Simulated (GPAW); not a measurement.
Two runs on ZrSe2 (1T monolayer).

The cell holds 3 atoms: 1 Zr and 2 Se. Cell: a = 3.711 Å, b = 3.711 Å, c = 14.500 Å, α = 90.0°, β = 90.0°, γ = 120.0°. Vacuum lies along c.

```xyz
3
Lattice="3.7110 0.0000 0.0000 -1.8555 3.2138 0.0000 0.0000 0.0000 14.5000" Properties=species:S:1:pos:R:3
Zr    0.0000    0.0000    7.2500
Se    0.0000    2.1426    8.8118
Se    1.8555    1.0713    5.6882
```

The structure was relaxed with LDA. The runs that relaxed it are not among those shown.

The first (GPAW, one-shot HSE06 on LDA, PAW, 9×9×1 mesh, static) moved the gap on the mesh from 0.32 eV to 1.21 eV.

Question: What gap does the second give (GPAW, one-shot PBE0 on LDA, PAW, 9×9×1 mesh, static)?

1.81 eV, that is +0.59 eV from the first. A hybrid holds a fixed share of exchange, and no screening is computed.

Wall times in the study that this comes from, which may hold more runs than are used here (GPAW, ZrSe2, 3 atoms, k-mesh 9×9×1, cutoff 450 eV), all on 4 MPI ranks of Arm Neoverse V1, shared host:

| run | level | wall time |
| --- | --- | --- |
| SCF | LDA | 7 s |
| hybrid levels | HSE06 on LDA | 5.4 s |
| hybrid levels | PBE0 on LDA | 5.3 s |

Each time is that of one step. Some steps read the files of earlier runs, which need not all be listed here.

[Paths, hosts, dates, memory and timing lines, banners, echoed tables and standing remarks are left out of the program output.]

[Logs are printed without paths, hosts, clocks, repeated set-up lines and the standing remarks that a program may print on its own settings, such as how far it seeks lower states.]

[Runs of the session that timed out or met a known fault of the program may be left out.]

[Hosts, paths, dates, database ids (printed as entryN), source tags and the programs' standing remarks are cut or masked in the printed files.]
